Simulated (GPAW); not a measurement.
Some values are withheld and marked by numbers in brackets.

```
Screening of a field by SbI3 monolayer
1.0
     7.66077    0.00000    0.00000
    -3.83038    6.63442    0.00000
     0.00000    0.00000   19.58070
I Sb
6 2
Direct
  0.64636 0.00000 0.40857
  0.00000 0.64636 0.40857
  0.35364 0.35364 0.40857
  0.35364 0.00000 0.59143
  0.00000 0.35364 0.59143
  0.64636 0.64636 0.59143
  0.33333 0.66667 0.50000
  0.66667 0.33333 0.50000
# method: GPAW, PAW setups; slab in vacuum (and 2 further levels or steps)
# program: GPAW 26.7.0
# settings of one run: mode pw, cutoff 400 eV, PBE, k mesh (6, 6), fermi-dirac smearing, smearing width 0.05 eV, nbands 160, dipole on, probe 5.8 Å, vac 8 Å
# cost: 10 runs, 1.9 h in all on 1 thread of Arm Neoverse V2, shared host (the runs of this entry)
# notes: The layer’s cell and atoms come from the relaxation; spin-orbit coupling and temperature are left out.
# work function, upper and lower face (Fermi level placed in the gap by the smearing): 5.094 and 5.089 eV
# ionisation energy from the upper face (highest filled level on the mesh): 6.27 eV
# electron affinity from the upper face (lowest empty Kohn-Sham level on the mesh): 4.03 eV
# dipole along the normal: -8.9e-4 e Å, near the numerical noise
# induced dipole per field: [1]
# out-of-plane polarisability per area, α/(ε0 A): 5.64 Å
```

**Question.** What are the withheld values?

[1] induced dipole per field (SbI3 monolayer): 1.59 e Å per V/Å. The field induces 1.59 e Å per V/Å, a polarisable thickness α/(ε0 A) of 5.64 Å beside 3.58 Å between the outermost nuclei. A perfect conductor would give the distance between its two image planes; a dielectric of thickness t gives t(1 - 1/ε).

[Logs are printed without paths, hosts, clocks, repeated set-up lines and the standing remarks that a program may print on its own settings, such as how far it seeks lower states.]

[Hosts, paths, dates, database ids (printed as entryN), source tags and the programs' standing remarks are cut or masked in the printed files.]
